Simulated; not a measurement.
## GeF2 (model cell, started as fluorite): following an unstable mode

Which phase does GeF2 (model cell, started as fluorite) fall into along its unstable mode, and how much energy does it gain?

Calculated with an electronic-structure code; DFT PBEsol, scalar-relativistic, plane waves, PAW.

Report form: the programs' logs are mostly left out.

The structure was built from a prototype and need not be the compound's stable phase.

### Step 1. The structure

It takes space group Fm-3m (No. 225, cubic). The conventional cell has a = 5.453 Å, b = 5.453 Å, c = 5.453 Å, α = 90.00°, β = 90.00°, γ = 90.00°. Nearest to Ge lie 8 F at 2.36 Å. F has 4 Ge at 2.36 Å nearest. Farther neighbours and most contacts between anions are not listed.

### Step 2. The dispersion

The cell comes from relaxations at this level that are not shown. Stability and thermal properties need the whole zone. Linear response on a 4×4×4 q mesh gives force constants as far as a supercell of that size would, and the tensors from the zone-centre run are typed in so that the long-range dipole term is interpolated apart.

Contents of input.yaml:

```yaml
crystal:
  lattice:
    - [0.0, 2.7266772251, 2.7266772251]
    - [2.7266772251, 0.0, 2.7266772251]
    - [2.7266772251, 2.7266772251, 0.0]
  atoms:
    - { symbol: Ge, position: [0.0, 0.0, 0.0] }
    - { symbol: F, position: [0.25, 0.25, 0.25] }
    - { symbol: F, position: [0.75, 0.75, 0.75] }
kpoints:
  mp_grid: { grid: [8, 8, 8] }
hamiltonian:
  xc: pbesol
scf:
  occupations: { method: fixed }
output:
  eigenvalues: true
phonons:
  method: dfpt
  qmesh: [4, 4, 4]
  temperatures: { t_max: 1000, t_step: 50 }
  qpath:
    path:
      - [[0.0, 0.0, 0.0], [0.5, 0.0, 0.5], [0.625, 0.25, 0.625]]
      - [[0.375, 0.375, 0.75], [0.0, 0.0, 0.0], [0.5, 0.5, 0.5], [0.5, 0.25, 0.75], [0.5, 0.0, 0.5]]
    npoints: 10
  non_analytic_term:
    high_frequency_dielectric_tensor: [[3.8954, 0.0, 0.0], [0.0, 3.8954, 0.0], [0.0, 0.0, 3.8954]]
    born_effective_charges:
      - { species: Ge, tensor: [[3.5123, 0.0, 0.0], [0.0, 3.5123, 0.0], [0.0, 0.0, 3.5123]] }
      - { species: F, tensor: [[-1.7561, 0.0, 0.0], [0.0, -1.7561, 0.0], [0.0, 0.0, -1.7561]] }
      - { species: F, tensor: [[-1.7561, 0.0, 0.0], [0.0, -1.7561, 0.0], [0.0, 0.0, -1.7561]] }
    source: "zone-centre run at this cell"
```

Command:

```sh
dft run input.yaml --threads 4 --pin off --max-ram 7168MiB --backend cpu --events-out ev --progress --plain --runs-dir out
```

It took 1.8 min on 4 threads of Arm Neoverse V1, shared host; peak memory 1.2 GiB; 6.9 min of CPU time.

This step gave:

| Item | Value |
| --- | --- |
| gap on the k-mesh | 3.707 eV |
| volume per atom | 13.51 Å³ |
| sum-rule residual before enforcement | 2.10e-5 eV/Å² |
| lowest frequency on the path | -143.4 cm⁻¹ |
| point group | m-3m |
| highest frequency on the path or at a solved wavevector | 376 cm⁻¹ |
| highest optical mode at the zone centre (no LO-TO term) | 260.6 cm⁻¹ |
| lowest optical zone-centre mode | -112.5 cm⁻¹ |
| lowest mode on the q mesh (acoustic modes at Γ apart) | -131.9 cm⁻¹ |

Frequencies (cm⁻¹) solved at each irreducible wavevector; negative means imaginary. Frequencies by wavevector, by row:

```
q in reciprocal lattice units  star  mode 1  mode 2  mode 3  mode 4  mode 5  mode 6  mode 7  mode 8  mode 9
                        0 0 0     1  -112.5  -112.5  -112.5       0       0       0   260.6   260.6   260.6
                     0 0 0.25     8  -115.4  -115.4    74.2    74.2   115.4   216.2   240.9   240.9   353.1
                     0 0 -0.5     4  -124.5  -124.5    47.8   116.8   116.8   216.2   216.2   237.3   312.2
                  0 0.25 0.25     6  -130.4  -130.4    56.5    56.5   160.2   193.3   229.4   229.4   370.4
                  0 0.25 -0.5    24  -126.8  -111.7    62.6   112.4   127.1   182.6   193.6   217.7   346.3
                 0 0.25 -0.25    12  -131.9  -113.3    86.3   130.7   138.6   175.2   202.6   226.9   341.9
                  0 -0.5 -0.5     3  -126.9  -126.9    24.6    91.5    91.5   176.2   176.2     230   359.5
              0.25 -0.5 -0.25     6  -118.5    66.6    69.6    72.2    72.2   185.1   185.1   193.5   348.9
```

Interpolated from a 4×4×4 q mesh, with the LO-TO term (at Γ the limit along the path; where Γ stands inside the path, tables give the limit on arrival). The phonon branches at the labelled points (cm⁻¹):

```
    point  branch 1  branch 2  branch 3  branch 4  branch 5  branch 6  branch 7  branch 8  branch 9
        Γ      -113      -113         0         0         0       261       261       261       376
  halfway      -130      -130        56        56       160       193       229       229       370
        X      -127      -127        25        92        92       176       176       230       360
  halfway      -124      -109        37        73       107       172       184       222       357
        U      -120       -68       -41        70       140       160       198       202       352
jump to K      -120       -68       -41        70       140       160       198       202       352
  halfway      -114      -105        69       107       139       192       224       237       345
        Γ      -113      -113         0         0         0       261       261       261       376
  halfway      -115      -115        74        74       115       216       241       241       353
        L      -124      -124        48       117       117       216       216       237       312
  halfway      -117      -115        44       130       131       184       188       222       338
        W      -118        67        70        72        72       185       185       194       349
  halfway      -122       -93        45        84        96       176       184       214       354
        X      -127      -127        25        92        92       176       176       230       360
```

Symmetry leaves 8 wavevectors to solve. The lowest mode among them, the acoustic zeros apart, lies at q = (0, 0.25, -0.25) and is imaginary, 131.9i cm⁻¹, so the energy falls along it. Between them the interpolated path dips to 143i cm⁻¹.

### Step 3. The mode frozen in, largest atomic shift 0 Å

The mode followed lies at q = (0, 0.25, -0.25) with frequency 131.9i cm⁻¹, the softest among the wavevectors solved. At small amplitude the distorted cell has space group no. 62 by a symmetry search on the positions. The undistorted cell that holds it gives the zero of energy on the same k mesh.

System of this step: GeF2 (model cell, started as fluorite). The structure is cubic, space group Fm-3m (No. 225). Conventional cell: a = 5.453 Å, b = 5.453 Å, c = 5.453 Å, α = 90.00°, β = 90.00°, γ = 90.00°. Nearest to Ge lie 8 F at 2.36 Å. F has 4 Ge at 2.36 Å nearest. Farther neighbours and most contacts between anions are not listed.

Contents of input.yaml:

```yaml
crystal:
  lattice:
    - [0.0, 2.7266772251, 2.7266772251]
    - [-5.4533544502, 0.0, 0.0]
    - [0.0, -5.4533544502, 5.4533544502]
  atoms:
    - { symbol: Ge, position: [0.0, 1.0, 1.0] }
    - { symbol: Ge, position: [0.0, 0.0, 0.5] }
    - { symbol: Ge, position: [0.5, 0.5, 0.25] }
    - { symbol: Ge, position: [0.5, 0.5, 0.75] }
    - { symbol: F, position: [0.5, 0.75, 0.0] }
    - { symbol: F, position: [0.5, 0.75, 0.5] }
    - { symbol: F, position: [0.0, 0.25, 0.25] }
    - { symbol: F, position: [0.0, 0.25, 0.75] }
    - { symbol: F, position: [0.5, 0.25, 0.0] }
    - { symbol: F, position: [0.5, 0.25, 0.5] }
    - { symbol: F, position: [0.0, 0.75, 0.25] }
    - { symbol: F, position: [0.0, 0.75, 0.75] }
kpoints:
  mp_grid: { grid: [6, 4, 4] }
hamiltonian:
  xc: pbesol
scf:
  occupations: { method: gaussian, width: 0.02 }
output:
  forces: true
  stress: true
  eigenvalues: true
```

Wall time 6.7 s (4 threads); peak memory 0.69 GiB.

This step gave:

```yaml
pressure: 4.32e-4 GPa
energy_from_the_undistorted_cell: 0 meV/atom
```

At this level the gap is 3.71 eV on the k-mesh of the self-consistent run, which can miss the band edges.

### Step 4. The mode frozen in, largest atomic shift 0.32 Å

The atoms are moved along the unstable eigenvector, the largest shift by 0.32 Å, with the cell fixed.

Contents of input.yaml:

```yaml
crystal:
  lattice:
    - [0.0, 2.7266772251, 2.7266772251]
    - [-5.4533544502, 0.0, 0.0]
    - [0.0, -5.4533544502, 5.4533544502]
  atoms:
    - { symbol: Ge, position: [0.0, 1.0228299174, 1.0] }
    - { symbol: Ge, position: [0.0, -0.0228299174, 0.5] }
    - { symbol: Ge, position: [0.5, 0.4771700826, 0.25] }
    - { symbol: Ge, position: [0.5, 0.5228299174, 0.75] }
    - { symbol: F, position: [0.5, 0.7132632594, -0.0323550088] }
    - { symbol: F, position: [0.5, 0.7867367406, 0.5323550088] }
    - { symbol: F, position: [0.0, 0.2867367406, 0.2176449912] }
    - { symbol: F, position: [0.0, 0.2132632594, 0.7823550088] }
    - { symbol: F, position: [0.5, 0.2132632594, 0.0323550088] }
    - { symbol: F, position: [0.5, 0.2867367406, 0.4676449912] }
    - { symbol: F, position: [0.0, 0.7867367406, 0.2823550088] }
    - { symbol: F, position: [0.0, 0.7132632594, 0.7176449912] }
kpoints:
  mp_grid: { grid: [6, 4, 4] }
hamiltonian:
  xc: pbesol
scf:
  occupations: { method: gaussian, width: 0.02 }
output:
  forces: true
  stress: true
  eigenvalues: true
  write_density: true
  write_potential: true
  elf: true
  volumetric_format: npy
```

The job ended after 9.6 s (4 threads; peak memory 0.71 GiB).

A gap read on the k-mesh alone can miss the band edges.

This step gave:

```
pressure                         : 4.502 GPa
gap on the k-mesh                : 3.806 eV
energy from the undistorted cell : -37.56 meV/atom
```

The energy, extrapolated to zero smearing, is -37.56 meV/atom against the undistorted cell.

### Step 5. Energy along the mode, all amplitudes (two of the runs are shown above)

An imaginary frequency means negative curvature, so the energy should fall and then rise again as anharmonic terms take over.

This step gave:

| Item | Value |
| --- | --- |
| depth at the lowest point sampled | 37.56 meV/atom |
| largest atomic shift at that point | 0.32 Å |

Energy from the parent against largest atomic shift:

```
largest atomic shift (Å)  energy from the parent (meV/atom)
                   0.000                                  0
                   0.040                             -0.833
                   0.080                              -3.30
                   0.140                              -9.78
                   0.220                              -22.2
                   0.320                              -37.6
                   0.450                              -28.4
                   0.600                                128
```

Displacement at unit largest shift by atom:

```
atom   x (Å)   y (Å)   z (Å)   size
 Ge1  -0.389   0.000   0.000  0.389
 Ge2   0.389   0.000   0.000  0.389
 Ge3   0.389   0.000   0.000  0.389
 Ge4  -0.389   0.000   0.000  0.389
  F5   0.626   0.551  -0.551  1.000
  F6  -0.626  -0.551   0.551  1.000
  F7  -0.626   0.551  -0.551  1.000
  F8   0.626  -0.551   0.551  1.000
  F9   0.626  -0.551   0.551  1.000
 F10  -0.626   0.551  -0.551  1.000
 F11  -0.626  -0.551   0.551  1.000
 F12   0.626   0.551  -0.551  1.000
```

The lowest of the steps tried is at 0.32 Å, 37.6 meV/atom below the parent; the bottom of the well need not coincide with a step.

### Step 6. Relaxation from the frozen mode

Starting from the lowest point found, all atoms and the cell are let go, so that strain and other modes of the same symmetry can join in.

Edit input.yaml of step 4 so:

```diff
@@ -23,3 +23,3 @@
 scf:
-  occupations: { method: gaussian, width: 0.02 }
+  occupations: { method: fixed }
 output:
@@ -28,5 +28,6 @@
   eigenvalues: true
-  write_density: true
-  write_potential: true
-  elf: true
-  volumetric_format: npy
+relax:
+  adjacent_minimum: "off"
+  f_tol: 0.002
+  max_steps: 120
+  cell: { stress_tol: 0.03 }
```

Wall time 4 min (4 threads); peak memory 0.79 GiB; 16 min of CPU time.

Relaxation path (22 of 28):

```
step  energy less that of the first step (eV)  largest force component (eV/Å)  pressure (GPa)  volume (Å³)
   1                                   0.0000                          0.3056            4.50       162.18
   2                                  -0.3187                          0.4995           -2.05       175.14
   4                                  -0.7862                          0.6795           -3.53       180.67
   5                                  -0.9554                          0.3626            0.85       178.81
   6                                  -0.9979                          0.1055           -0.35       178.91
   7                                  -1.0112                          0.0481            0.22       177.73
   9                                  -1.0153                          0.0134            0.02       177.35
  10                                  -1.0146                          0.0029            0.00       177.61
  11                                  -1.0148                          0.0004            0.00       177.55
  13                                  -1.2373                          0.0155            0.61       182.09
  14                                  -1.2272                          0.0672           -0.11       186.05
  15                                  -1.2247                          0.0215            0.03       187.03
  16                                  -1.2228                          0.0091           -0.01       187.42
  18                                  -1.2215                          0.0010           -0.01       187.65
 19*                                  -1.2799                          0.0018            0.16       187.65
  20                                  -1.2832                          0.0029            0.05       187.88
  22                                  -1.2819                          0.0010            0.00       188.37
 23*                                  -1.2860                          0.0011            0.02       188.37
  24                                  -1.2873                          0.0008            0.01       188.19
  25                                  -1.2870                          0.0005            0.00       188.27
  27                                  -1.2871                          0.0011            0.00       188.20
 28*                                  -1.2869                          0.0011            0.00       188.20
```

Relaxation steps marked * repeat the geometry before them on a plane-wave basis chosen anew for their cell, so energy and pressure can jump there. Other such steps can lie between the rows shown. Relaxation step 9 was tried and not accepted.

Forces are held to the 8 operations that the run works with; a distortion that breaks them can't arise in this run.

```
     cell as run  before  after   change
           a (Å)   3.856  4.214   +9.3 %
           b (Å)   5.453  5.122   -6.1 %
           c (Å)   7.712  8.720  +13.1 %
volume (Å³/atom)   13.51  15.68  +16.0 %
```

The atoms that moved most (Å, as changes of fractional coordinates times the final cell):

```
atom      dx      dy      dz  length
  F8  -0.073  -0.526   0.526   0.748
 F10   0.073   0.526  -0.526   0.748
 F11   0.073  -0.526   0.526   0.748
  F5  -0.073   0.526  -0.526   0.748
 F12   0.271   0.261  -0.261   0.458
  F7  -0.271   0.261  -0.261   0.458
  F6  -0.271  -0.261   0.261   0.458
  F9   0.271  -0.261   0.261   0.458
```

The relaxed structure:

```xyz
12
Lattice="0.0000 2.9794 2.9794 -5.1222 0.0000 0.0000 0.0000 -6.1659 6.1659" Properties=species:S:1:pos:R:3 pbc="T T T"
Ge   -5.2347   -6.3932    6.3932
Ge    0.1125   -3.3103    3.3103
Ge   -2.4486    0.1755    2.8039
Ge   -2.6736   -2.9075    5.8869
F    -3.7263    2.2157    0.7637
F    -4.3012   -2.0540    5.0334
F    -1.7401   -1.0807    1.0807
F    -1.1652   -5.3505    5.3505
F    -0.8210    1.0290    1.9504
F    -1.3959   -0.8673    3.8467
F    -3.9570   -2.2675    2.2675
F    -3.3821   -4.1637    4.1637
```

This step gave:

```yaml
pressure: -1.86e-4 GPa
gap_on_the_k_mesh: 4.102 eV
volume_per_atom: 15.68 Å³
```

The distorted start has space group Pnma; the relaxation ends in Pnma.

### Step 7. Outcome

* unstable mode of the parent: q = (0, 0.25, -0.25), 132i cm⁻¹
* depth at the lowest point sampled: 37.6 meV/atom
* largest atomic shift at that point: 0.32 Å
* space group reached (within 0.01 Å): Pnma
* energy gained over the parent (first relaxation, on the mesh of the frozen mode): 145 meV/atom
* volume per atom, phase reached: 15.7 Å³
* gap on the k-mesh, phase reached: 4.10 eV

What this shows: Along this mode the structure falls into Pnma, 145 meV/atom below the parent. At the parent's cell the well is 37.56 meV/atom deep on the steps tried, with its lowest point at a shift of 0.32 Å. Relaxing atoms and cell changes the gain by +107.24 meV/atom against the lowest step (energies at zero smearing). Most of the total comes from this relaxation. The modes of the phase reached were not computed on this path. Of the 4 patterns followed to their end from this parent, this one ends 16.0 meV/atom above the lowest, P4_12_12. Each path keeps the symmetry of its pattern, so a lower phase may lie along a pattern not tried. The program warns that the interpolation holds no quadrupole term, so branches close to Γ can be off in this crystal. The volume moved by more than a tenth on the k mesh of the start, so the energy gain is rough. The starting cell was built on a prototype and not taken from a measurement, so the phase need not exist.

[Logs are printed without paths, hosts, clocks, repeated set-up lines and the standing remarks that a program may print on its own settings, such as how far it seeks lower states.]

[Hosts, paths, dates, database ids (printed as entryN), source tags and the programs' standing remarks are cut or masked in the printed files.]
